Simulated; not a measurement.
# Calculated records

```json
{"subject": "W2CO2 MXene monolayer in a perpendicular field", "lattice_ang": [[3.0962, 0.0, -0.0], [-1.5481, 2.6814, 0.0], [0.0, 0.0, 22.4889]], "atoms": [["O", 0.3333, 0.6667, 0.4002], ["W", 0.6667, 0.3333, 0.4509], ["C", 0.0, 0.0, 0.5], ["W", 0.3333, 0.6667, 0.5491], ["O", 0.6667, 0.3333, 0.5998]], "method": "plane-wave DFT, PBE-D3(BJ), built-in PAW (and 2 further levels or steps)", "program": "unnamed code", "settings_of_one_run": "cutoff 420 eV, 18×18×1 k-mesh, smearing width 0.05 eV, 1 layers, stack W2CO2 MXene monolayer", "cost": "11 runs, 3.8 min in all on 4 threads of Arm Neoverse V1, shared host (the runs of this entry)", "notes": "The program’s warnings: xc potential rough in thin density. The main runs have no spin polarisation; a magnetic state could lie lower and would change these results. The field series itself is without spin-orbit coupling. The MXene’s terminations sit over the metal atoms of its far layer; the site over carbon or nitrogen, which some compounds prefer, was not run.", "results": {"gap_without_field": "none", "work_function_upper_face": "5.86 eV", "equivalent_conductor_thickness_atoms_held": "5.46 Å"}}
```

[Logs are printed without paths, hosts, clocks, repeated set-up lines and the standing remarks that a program may print on its own settings, such as how far it seeks lower states.]

[Hosts, paths, dates, database ids (printed as entryN), source tags and the programs' standing remarks are cut or masked in the printed files.]

[Maps of the electrostatic potential energy from the program leave out the sawtooth potential of an applied field or a dipole correction, so their vacuum need not be flat; planar profiles and work functions include it.]
